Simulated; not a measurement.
# From PBE to G0W0: H5PbCBr3N2 (CH(NH2)2PbBr3), part 2 of 2

Wanted: the gap of H5PbCBr3N2 (CH(NH2)2PbBr3) with a many-body correction, and the time that it takes.

PBE, then G0W0 on it, plane waves, PAW. Known limits of the many-body steps: finite bands, screening cutoff and k mesh; no spin-orbit coupling in G0W0.

So far. Step 2 (The PBE band structure): Over mesh and path the gap is 1.955 eV, from k = (0.500, 0.500, 0.500) to k = (0.450, 0.450, 0.450). The least direct gap found is 1.957 eV, at k = (0.500, 0.500, 0.500). On the 4×4×4 mesh alone the same run gives 1.957 eV, so that mesh misses an edge of PBE: 1.957 − 1.955 = +0.002 eV.

The structure was built from a prototype and need not be the compound's stable phase.

## 3. The quasiparticle correction

G0W0 replaces the xc potential by a self-energy built once from the orbitals of the start. Levels are corrected in the window of bands that the input names, at points of the mesh.

This step: G0W0 on PBE, plane waves, PAW.

File input.yaml:

```yaml
crystal:
  lattice:
    - [5.9716225396, 0.0836555227, 0.3733151612]
    - [0.0836555227, 6.0123313279, 0.1376531491]
    - [0.3733151612, 0.1376531491, 6.0126109081]
  atoms:
    - { symbol: C, position: [-0.0080806739, 0.9423259139, 0.0406767568] }
    - { symbol: H, position: [-0.0330365294, 0.7899831418, 0.1456491011] }
    - { symbol: "N", position: [0.8657410741, -0.0230587648, 0.8788331602] }
    - { symbol: "N", position: [0.1468596433, 0.076970157, 0.0860630708] }
    - { symbol: H, position: [0.7463904722, 0.8643208011, -0.1414795512] }
    - { symbol: H, position: [0.2420885112, 1.0363619344, 0.2130331227] }
    - { symbol: H, position: [0.8835436284, 0.1139345576, 0.7710105506] }
    - { symbol: H, position: [0.1827247497, 0.2235839324, 0.9983392683] }
    - { symbol: Pb, position: [0.4941329445, 0.4950148107, 0.489117386] }
    - { symbol: Br, position: [0.4824824892, 0.5355243579, -0.0080270524] }
    - { symbol: Br, position: [0.4977697506, -0.0062090058, 0.4835194981] }
    - { symbol: Br, position: [-0.001708368, 0.465964801, 0.5404305924] }
kpoints:
  mp_grid: { grid: [4, 4, 4] }
hamiltonian:
  xc: pbe
scf:
  occupations: { method: fixed }
gw:
  n_empty_bands: 896
  ecut_chi: 150.0
  qp_bands: [v4, c4]
  qp_kpoints: band_edges
  screening: { model: contour_deformation }
```

The run is started by

```
$ dft run input.yaml --threads 3 --pin off --max-ram 92160MiB --backend cuda --events-out ev --progress --plain --runs-dir out --devices 1 --max-vram 13GiB  # rebuilt from the run's record
```

Numbers of over 12 decimals in the logs are rounded to 6 here.

What it wrote:

```text
GPUs: using 1 of 1 available (devices: 1).
[...]
GPU FFT provider: cuFFT
GPU libraries: cuBLAS 13.8.2, cuFFT 12.4.0, cuSOLVER 12.3.4
Crystal: 12 atoms, lattice volume = 214.888 Å³
Basis set: ecut = 420 eV, 4169 PW (Γ)
Bands: 39, of which v1, the nominal top of the filled ones, is band 27 counted from 1 (26 counted from 0)
Symmetry: 1 space group operations
[...]
k-points: 36 of 64 (time reversal used)
[...]
GPU buffer pool allocated for 81000 grid points (all kernels)
[...]
SCF iter   1: F=—  HF=-21360.228212 eV  |F-HF|=—  |Δ(HF+E_count)|=         —  Δρ=3.13e-3  dr2=3.05e-2  ethr=1.77e-3  ⟨swp⟩=5.0  Hψ=5557  notcnv=0  defer=350
[...]
SCF iter   8: F=-21360.219237 eV  HF=-21360.219237 eV  |F-HF|=1.07e-8  |Δ(HF+E_count)|=   1.31e-7  Δρ=2.73e-6  dr2=2.07e-8  ethr=1.85e-10  ⟨swp⟩=14.2  Hψ=7979  notcnv=0
SCF 1 converged in 8 iterations: F = -21360.219237 eV  dr2 = 2.07e-8
[...]
NSCF: frozen V_eff on 36 k-points
the band table was solved once the SCF had ended and its energy, with any forces and stress, was formed, with the checks that follow a solve (6031 applications of the Hamiltonian). They found nothing against the state; the energy, forces and stress were not computed again (output.eigenvalues in the input reference)
[...]
G₀W₀ screening: q 1/36
[... further progress lines ...]
SCF converged after 8 iterations
Free energy (F): -21360.219237 eV
[...]
Internal energy: -21360.219237 eV  (E = F + TS)
E sigma→0 (E₀):  -21360.219237 eV
Fermi energy:    2.383384 eV
[...]
--- Band table (eV; the first three rows and the last of 36) ---
  k-point 0: bands = [... 23 lower, 0.8465, 0.9133, 1.0203, 1.2406, 5.7847, 6.7959, 7.5337, 7.9784, ... 8 higher]
  k-point 1: bands = [... 23 lower, 0.8352, 0.9364, 1.0174, 1.1676, 5.8467, 6.4690, 7.2105, 7.6498, ... 8 higher]
  k-point 2: bands = [... 23 lower, 0.8548, 0.9369, 1.0776, 1.3328, 5.1588, 5.9061, 7.5021, 7.6205, ... 8 higher]
  k-point 35: bands = [... 23 lower, 1.0816, 1.2880, 1.3929, 2.3834, 4.3406, 4.4177, 4.4943, 5.8676, ... 8 higher]
--- G₀W₀: contour deformation, 7 samples at zero and on the imaginary axis and 3 off it, 64 q-points, 896 empty bands' worth ---
  eigenvalues of the whole cell's RPA ε∞ on this k-mesh (on a slab, of 1 + 4πα/V) = 4.3427, 4.8928, 5.2176; static W/v taken at q = 0 is 0.207955
  gw.qp_kpoints: band_edges: 23 of 36 stored k-points solved, in 2 passes; an edge of the gap read off the rows below is read off those points alone
    valence top: of the k-points left out ik 15 came nearest to being solved in a further pass, in band 27 (counted from 1, as in the quasiparticle table): it holds the edge there only if its correction is more favourable than any solved in that band by at least 0.997 eV; those differ by 0.375 eV
    conduction bottom: of the k-points left out ik 15 came nearest to being solved in a further pass, in band 28 (counted from 1, as in the quasiparticle table): it holds the edge there only if its correction is more favourable than any solved in that band by at least 1.309 eV; those differ by 1.067 eV
    ik  band        ε_KS         Σx   Σc(E_QP)       V_xc       Z   E_QP_lin       E_QP  E_QP is
     0    24      0.8465   -19.1190     2.6678   -15.1787  0.7371    -0.4802    -0.4260  root
     0    25      0.9133   -19.2303     2.5709   -15.4167  0.7404    -0.3783    -0.3294  root
     0    26      1.0203   -19.1976     2.6594   -15.2464  0.7389    -0.3262    -0.2715  root
     0    27      1.2406   -19.3901     2.5753   -15.5610  0.7405    -0.0628    -0.0133  root
     0    28      5.7847    -8.5984    -4.1353   -14.0680  0.7761     7.1586     7.1189  root
     0    29      6.7959    -4.9103    -3.5810    -8.8799  0.8106     7.1872     7.1845  root
     0    30      7.5337    -8.3242    -4.1567   -12.8342  0.7395     7.8915     7.8870  root
     0    31      7.9784    -8.5986    -4.3173   -13.2882  0.7342     8.3554     8.3506  root
     2    24      0.8548   -19.0041     2.6705   -15.0458  0.7375    -0.4895    -0.4331  root
     2    25      0.9369   -19.0986     2.6368   -15.1822  0.7392    -0.3962    -0.3427  root
     2    26      1.0776   -19.6285     2.6294   -15.7442  0.7413    -0.2260    -0.1773  root
     2    27      1.3328   -19.2951     1.7481   -16.5115  0.7537     0.2701     0.2974  root
     2    28      5.1588    -9.1113    -3.4747   -12.9088  0.7808     5.4836     5.4816  root
     2    29      5.9061    -9.0738    -4.2619   -14.7547  0.7715     7.3723     7.3251  root
     2    30      7.5021    -7.3950    -3.9769   -11.7482  0.7628     7.8816     7.8783  root
     2    31      7.6205    -6.9297    -3.9583   -11.3083  0.7703     8.0453     8.0409  root
     5    24      0.8370   -19.0776     2.6505   -15.1459  0.7389    -0.4984    -0.4441  root
     5    25      0.9617   -19.3836     2.6357   -15.4873  0.7402    -0.3495    -0.2990  root
     5    26      1.0956   -19.3146     2.6261   -15.4075  0.7407    -0.2379    -0.1854  root
     5    27      1.4462   -19.1015     1.5816   -16.5126  0.7568     0.4142     0.4390  root
     5    28      4.9373    -8.8668    -3.4088   -12.5778  0.7843     5.2412     5.2395  root
     5    29      5.9537    -9.2430    -4.2897   -14.9780  0.7699     7.4488     7.3989  root
     5    30      6.3675    -9.3912    -3.7882   -13.5338  0.7641     6.7253     6.7219  root
     5    31      7.3187    -8.4117    -4.0175   -12.7877  0.7526     7.6806     7.6771  root
     7    24      0.8429   -18.9760     2.7012   -14.9702  0.7376    -0.5196    -0.4617  root
     7    25      1.0431   -19.6909     2.5003   -15.9725  0.7434    -0.2192    -0.1750  root
     7    26      1.2078   -19.5193     2.5873   -15.6799  0.7415    -0.0928    -0.0443  root
     7    27      1.4013   -19.4207     1.8091   -16.5480  0.7545     0.3090     0.3377  root
     7    28      5.1279    -9.1119    -3.4711   -12.9111  0.7821     5.4580     5.4560  root
     7    29      5.9238    -9.1216    -4.2757   -14.8285  0.7709     7.4033     7.3549  root
     7    30      7.0060    -6.3565    -3.7715   -10.4848  0.7790     7.3662     7.3629  root
     7    31      7.5732    -7.0979    -4.0179   -11.5569  0.7641     8.0192     8.0143  root
     8    24      0.8726   -19.3624     2.6761   -15.4069  0.7403    -0.4591    -0.4067  root
     8    25      1.0057   -19.2279     2.5354   -15.4489  0.7409    -0.2871    -0.2379  root
     8    26      1.1347   -19.5064     2.5924   -15.6556  0.7417    -0.1728    -0.1236  root
     8    27      1.5096   -19.1902     1.6196   -16.5412  0.7575     0.4544     0.4802  root
     8    28      4.9233    -8.8872    -3.4091   -12.6050  0.7853     5.2336     5.2319  root
     8    29      5.9644    -9.2711    -4.2945   -15.0061  0.7695     7.4546     7.4049  root
     8    30      6.1912    -9.1249    -3.7379   -13.2213  0.7667     6.5531     6.5497  root
     8    31      7.2732    -7.9019    -3.9544   -12.2219  0.7608     7.6426     7.6389  root
[...]
34    28      4.5451    -8.4076    -3.3229   -12.0124  0.7909     4.8284     4.8271  root
    34    29      4.6248    -8.3628    -3.3330   -11.9814  0.7901     4.9117     4.9104  root
    34    30      5.7765    -8.9083    -4.0408   -14.0857  0.7746     6.9422     6.9131  root
    34    31      6.0646    -9.2179    -3.8257   -13.6411  0.7696     6.6707     6.6620  root
    35    24      1.0816   -19.3987     2.5198   -15.6224  0.7438    -0.2229    -0.1750  root
    35    25      1.2880   -19.5066     2.5625   -15.6647  0.7430    -0.0417     0.0087  root
    35    26      1.3929   -19.5662     2.5417   -15.7618  0.7429     0.0814     0.1302  root
    35    27      2.3834   -18.9081     0.8237   -17.2054  0.7724     1.4899     1.5045  root
    35    28      4.3406    -7.9711    -3.2920   -11.5304  0.7926     4.6091     4.6079  root
    35    29      4.4177    -8.0504    -3.3148   -11.6362  0.7931     4.6899     4.6887  root
    35    30      4.4943    -8.3617    -3.3176   -11.9644  0.7933     4.7808     4.7794  root
    35    31      5.8676    -9.0518    -4.2523   -14.7144  0.7717     7.3243     7.2778  root
```

Wall time 8.7 min (1 × NVIDIA H100 80GB HBM3 (shared by 6 runs) with 3 threads of AMD EPYC 7R13 (Zen 3), shared host); peak memory 9.3 GiB; 16 min of CPU time.

This step gave:

| Property | Result |
| --- | --- |
| bands summed | 923 |
| RPA ε∞ on this mesh (eigenvalues) | 4.343, 4.893, 5.218 |
| plane waves in the screening matrix | 879 |
| q-points in the mesh | 64 |
| G0W0 gap over the corrected points | 3.103 eV |
| k of the valence top | -0.5, -0.5, -0.5 |
| k of the conduction bottom | -0.5, -0.5, -0.5 |
| starting gap on the mesh | 1.957 eV |
| Z at the valence top | 0.7724 |
| Z at the conduction bottom | 0.7926 |
| least direct G0W0 gap over the corrected points | 3.103 eV |

Over 23 of 36 irreducible mesh points the G0W0 gap is 3.103 eV, direct, at k = (-0.500, -0.500, -0.500). The PBE gap of this run on the mesh is 1.957 eV. The two states that bound the G0W0 gap lie that far apart at the start, so the correction of the gap is 3.103 − 1.957 = +1.146 eV.

Labels follow the order of the start: v1 is the top filled band, c1 the lowest empty one; levels that stay degenerate share a row, the window can cut a multiplet, doubted levels are not marked in this list, bands outside the window were not corrected, and the list may be a part of the corrected levels. Levels before and after the correction, in eV, zero at the valence-band top of each column:

```
           conduction bottom  valence top
Kohn-Sham               1.96         0.00
     G0W0               3.10         0.00
```

```csv
,level,occupation,energy (eV)
Kohn-Sham,(-0.5 -0.5 -0.5) v4,2,-1.302
Kohn-Sham,(-0.5 -0.5 -0.5) v3,2,-1.095
Kohn-Sham,(-0.5 -0.5 -0.5) v2,2,-0.991
Kohn-Sham,(-0.5 -0.5 -0.5) v1,2,0.000
Kohn-Sham,(-0.5 -0.5 -0.5) c1,0,1.957
Kohn-Sham,(-0.5 -0.5 -0.5) c2,0,2.034
Kohn-Sham,(-0.5 -0.5 -0.5) c3,0,2.111
Kohn-Sham,(-0.5 -0.5 -0.5) c4,0,3.484
G0W0,(-0.5 -0.5 -0.5) v4,2,-1.679
G0W0,(-0.5 -0.5 -0.5) v3,2,-1.496
G0W0,(-0.5 -0.5 -0.5) v2,2,-1.374
G0W0,(-0.5 -0.5 -0.5) v1,2,0.000
G0W0,(-0.5 -0.5 -0.5) c1,0,3.103
G0W0,(-0.5 -0.5 -0.5) c2,0,3.184
G0W0,(-0.5 -0.5 -0.5) c3,0,3.275
G0W0,(-0.5 -0.5 -0.5) c4,0,5.773
```

The parts of the quasiparticle energy for the two states that bound the G0W0 gap, in eV on the run's own scale (QP = start + Σx + Σc − Vxc, with Σc at the quasiparticle energy):

| edge | k | band | start | Σx | Σc | Vxc | Z | QP |
| --- | --- | --- | --- | --- | --- | --- | --- | --- |
| valence top | (-0.500, -0.500, -0.500) | 27 | 2.383 | −18.908 | 0.824 | −17.205 | 0.772 | 1.504 |
| conduction bottom | (-0.500, -0.500, -0.500) | 28 | 4.341 | −7.971 | −3.292 | −11.530 | 0.793 | 4.608 |

## 4. Spin-orbit coupling

This run has two-component orbitals with spin-orbit coupling.

This step: DFT, PBE with spin-orbit coupling, plane waves, PAW.

input.yaml, as its differences from that of step 3:

```diff
@@ -20,2 +20,10 @@
   mp_grid: { grid: [4, 4, 4] }
+  band_path:
+    path:
+      - [0.0, 0.0, 0.0]
+      - [0.5, 0.0, 0.0]
+      - [0.5, 0.5, 0.0]
+      - [0.5, 0.5, 0.5]
+      - [0.45, 0.45, 0.45]
+    npoints: 1
 hamiltonian:
@@ -24,7 +32,7 @@
   occupations: { method: fixed }
-gw:
-  n_empty_bands: 896
-  ecut_chi: 150.0
-  qp_bands: [v4, c4]
-  qp_kpoints: band_edges
-  screening: { model: contour_deformation }
+  n_extra_bands: 16
+magnetization:
+  noncollinear: true
+  spin_orbit: true
+output:
+  eigenvalues: true
```

What it wrote:

```text
[...]
GPUs: using 1 of 1 available (devices: 1).
[...]
non-collinear run that drives no moment, with spin-orbit: no starting moment large enough to seed its density (crystal.atoms[].spin), no starting occupations that ask for one, no magnetisation constraint and no magnetic field, so the semilocal B_xc is pinned to zero
[...]
GPU FFT provider: cuFFT
GPU libraries: cuBLAS 13.8.2, cuFFT 12.4.0, cuSOLVER 12.3.4
Crystal: 12 atoms, lattice volume = 214.888 Å³
Basis set: ecut = 420 eV, 4169 PW (Γ)
Bands: 70, of which v1, the nominal top of the filled ones, is band 54 counted from 1 (53 counted from 0)
Symmetry: 1 space group operations + 1 with time reversal
[...]
k-points: 36 of 64 (time reversal used)
Projection manifold: j_resolved (fully-relativistic pseudo-atomic orbitals)
[...]
GPU buffer pool allocated for 81000 grid points (all kernels)
[...]
SCF iter   1: F=—  HF=-21402.031434 eV  |F-HF|=—  |Δ(HF+E_count)|=         —  Δρ=6.69e-2  dr2=7.93e0  dr2_m=0.00e0 (ungated)  ethr=3.10e-3  |M|=0.00e0 ∫|m|=0.00e0 μB  |m|>n=0.0e0 m-floor=0.0e0 τ_xc=0.0e0  β_m=0.30  ⟨swp⟩=4.7  Hψ=10681  notcnv=0  defer=428
[...]
spin=Noncollinear: Resta preconditioning applied to the charge; magnetization (m_x, m_y, m_z) channels mix plain (no charge-response kernel on spin).
SCF iter   2: F=—  HF=-21400.434670 eV  |F-HF|=—  |Δ(HF+E_count)|=    1.60e0  Δρ=4.11e-2  dr2=2.74e0  dr2_m=0.00e0 (ungated)  ethr=3.10e-3  |M|=0.00e0 ∫|m|=0.00e0 μB  |m|>n=0.0e0 m-floor=0.0e0 τ_xc=0.0e0  β_m=0.49  ⟨swp⟩=2.9  Hψ=5112  notcnv=0  defer=421
[...]
SCF iter  10: F=-21399.750467 eV  HF=-21399.750467 eV  |F-HF|=1.53e-8  |Δ(HF+E_count)|=   1.80e-7  Δρ=1.46e-6  dr2=7.12e-9  dr2_m=0.00e0 (ungated)  ethr=1.85e-10  |M|=0.00e0 ∫|m|=0.00e0 μB  |m|>n=0.0e0 m-floor=0.0e0 τ_xc=0.0e0  ⟨swp⟩=19.6  Hψ=15512  notcnv=0
SCF 1 converged in 10 iterations: F = -21399.750467 eV  dr2 = 7.12e-9
[...]
SCF converged after 10 iterations
Magnetization: |M| = 0.0000 μB,  M = (+0.0000, +0.0000, +0.0000) μB
Absolute magnetization: 0.0000 μB (∫|m|)
  site 0: m = (+0.0000, +0.0000, +0.0000) μB, |m| = 0.0000 μB  (R = 0.45 Å)
  site 1: m = (+0.0000, +0.0000, +0.0000) μB, |m| = 0.0000 μB  (R = 0.45 Å)
  site 2: m = (+0.0000, +0.0000, +0.0000) μB, |m| = 0.0000 μB  (R = 0.42 Å)
  site 3: m = (+0.0000, +0.0000, +0.0000) μB, |m| = 0.0000 μB  (R = 0.42 Å)
  site 4: m = (+0.0000, +0.0000, +0.0000) μB, |m| = 0.0000 μB  (R = 0.42 Å)
  site 5: m = (+0.0000, +0.0000, +0.0000) μB, |m| = 0.0000 μB  (R = 0.42 Å)
  site 6: m = (+0.0000, +0.0000, +0.0000) μB, |m| = 0.0000 μB  (R = 0.42 Å)
  site 7: m = (+0.0000, +0.0000, +0.0000) μB, |m| = 0.0000 μB  (R = 0.42 Å)
  site 8: m = (+0.0000, +0.0000, +0.0000) μB, |m| = 0.0000 μB  (R = 1.22 Å)
  site 9: m = (+0.0000, +0.0000, +0.0000) μB, |m| = 0.0000 μB  (R = 1.07 Å)
  site 10: m = (+0.0000, +0.0000, +0.0000) μB, |m| = 0.0000 μB  (R = 0.98 Å)
  site 11: m = (+0.0000, +0.0000, +0.0000) μB, |m| = 0.0000 μB  (R = 1.05 Å)
Free energy (F): -21399.750467 eV
[...]
Internal energy: -21399.750467 eV  (E = F + TS)
E sigma→0 (E₀):  -21399.750467 eV
Fermi energy:    2.429901 eV
[...]
--- Band table (eV; the first three rows and the last of 36) ---
  k-point 0: bands = [... 50 lower, 1.0678, 1.0678, 1.2896, 1.2896, 5.7664, 5.7664, 6.6786, 6.6786, ... 12 higher]
  k-point 1: bands = [... 50 lower, 1.0312, 1.0918, 1.2076, 1.2448, 5.8179, 5.8266, 5.9136, 6.1232, ... 12 higher]
  k-point 2: bands = [... 50 lower, 1.1132, 1.1132, 1.3833, 1.3833, 4.8651, 4.8651, 5.8874, 5.8874, ... 12 higher]
  k-point 35: bands = [... 50 lower, 1.4291, 1.4291, 2.4299, 2.4299, 3.2805, 3.2805, 4.8276, 4.8276, ... 12 higher]
```

The job ended after 14 s (1 × NVIDIA H100 80GB HBM3 (shared by 6 runs) with 3 threads; peak memory 1.1 GiB).

Numbers from this step:

- gap: 0.8506 eV
- valence top at: R
- conduction bottom at: R
- least direct gap: 0.8506 eV

Over mesh and listed points the gap is 0.851 eV, direct, at k = (0.500, 0.500, 0.500). PBE+SOC against PBE: 0.851 − 1.955 = −1.104 eV. Mesh, set of files and cutoff are the same, but the conduction bottom lies at another k point, so this need not be the shift of one pair of states. The spin-orbit run sees mesh and listed points alone, so its gap is an upper bound: the coupling can move an edge off these points, the more so as this crystal has no centre of inversion, and the change over the zone, its sign included where it is small, is not known.

## 5. Side by side

Each gap is the least one over the points named; times are wall times on shared hosts, not benchmarks. A G0W0 time includes the run's own self-consistent start. Runs with listed points see these and the mesh alone, so an edge that moves elsewhere is missed. Symmetry makes (0.500, 0.500, 0.500) and (-0.500, -0.500, -0.500) one point.

| level | mesh | files, cutoff | bands summed, screening | points | gap (eV) | valence top | conduction bottom | least direct gap (eV) | time |
| --- | --- | --- | --- | --- | --- | --- | --- | --- | --- |
| PBE | 4×4×4 | soft_2 PAW, 420 eV | - | mesh and path | 1.955 | (0.500, 0.500, 0.500) | (0.450, 0.450, 0.450) | 1.957 | 9.6 s |
| PBE+SOC | 4×4×4 | soft_2 PAW, 420 eV | - | mesh and listed points | 0.851 | (0.500, 0.500, 0.500) | (0.500, 0.500, 0.500) | 0.851 | 14 s |
| G0W0@PBE | 4×4×4 | soft_2 PAW, 420 eV | 923, 150 eV | 23 of 36 irreducible mesh points | 3.103 | (-0.500, -0.500, -0.500) | (-0.500, -0.500, -0.500) | 3.103 | 8.7 min |

## 6. Outcome

| Property | Result |
| --- | --- |
| PBE gap over mesh and path | 1.955 eV, from k = (0.500, 0.500, 0.500) to k = (0.450, 0.450, 0.450) |
| G0W0@PBE gap over 23 of 36 irreducible mesh points | 3.103 eV, direct, at k = (-0.500, -0.500, -0.500) |
| PBE+SOC gap over mesh and listed points | 0.851 eV |
| GW settings | 4×4×4 mesh, 896 empty bands, screening to 150 eV |
| known limits | finite bands, screening cutoff and k mesh; no spin-orbit coupling in G0W0 |

In words: Over 23 of 36 irreducible mesh points the G0W0 gap is 3.103 eV, direct, at k = (-0.500, -0.500, -0.500). The PBE gap of this run on the mesh is 1.957 eV. The two states that bound the G0W0 gap lie that far apart at the start, so the correction of the gap is 3.103 − 1.957 = +1.146 eV. The valence state moves by 1.504 − 2.383 = −0.879 eV and the conduction state by 4.608 − 4.341 = +0.267 eV, on the run's own scale; how far single levels stand from their limit in bands is not shown. Over mesh and path, PBE puts the conduction bottom at k = (0.450, 0.450, 0.450), where no G0W0 correction was computed. The G0W0 gap over the whole zone is therefore not known from this run; at its settings it can only be equal to or under the 3.103 eV found, and no correction is carried over from another point. For the start itself the gap is 1.955 eV over mesh and path and 1.957 eV on the mesh of the G0W0 run. No second run with other bands and screening cutoff is shown, so the distance to the basis limit is not known. PBE+SOC against PBE: 0.851 − 1.955 = −1.104 eV. Mesh, set of files and cutoff are the same, but the conduction bottom lies at another k point, so this need not be the shift of one pair of states. The spin-orbit run sees mesh and listed points alone, so its gap is an upper bound: the coupling can move an edge off these points, the more so as this crystal has no centre of inversion, and the change over the zone, its sign included where it is small, is not known. What spin-orbit coupling does to the G0W0 levels was not computed, so no sum with the G0W0 gap is formed. The G0W0 runs are scalar-relativistic. No pair of G0W0 runs that differ in the mesh alone is shown (4×4×4 is a supercell whose nearest images lie 24 Å apart), so the error from the mesh is not known here. G0W0 is shown with one set of atomic data (soft_2 PAW), so the error from the files is not known here.

[Paths, hosts, dates, memory and timing lines, banners, echoed tables and standing remarks are left out of the program output.]

[Logs are printed without paths, hosts, clocks, repeated set-up lines and the standing remarks that a program may print on its own settings, such as how far it seeks lower states.]

[Runs of the session that timed out or met a known fault of the program may be left out.]

[Cells called generated may have been cut or substituted from an entry of the Crystallography Open Database or the Materials Project.]

[Hosts, paths, dates, database ids (printed as entryN), source tags and the programs' standing remarks are cut or masked in the printed files.]

[Where an RPA ε∞ is given, it is that of the G0W0 mesh and is not shown converged in it. Names of k-points follow the symmetry that the program found, which can be lower than the space group named. Band edges on a path are those of the sampled points; other points can move an edge, and change direct to indirect where valleys lie close.]

[Hybrid gaps are those of their k-mesh and are not shown converged in it.]
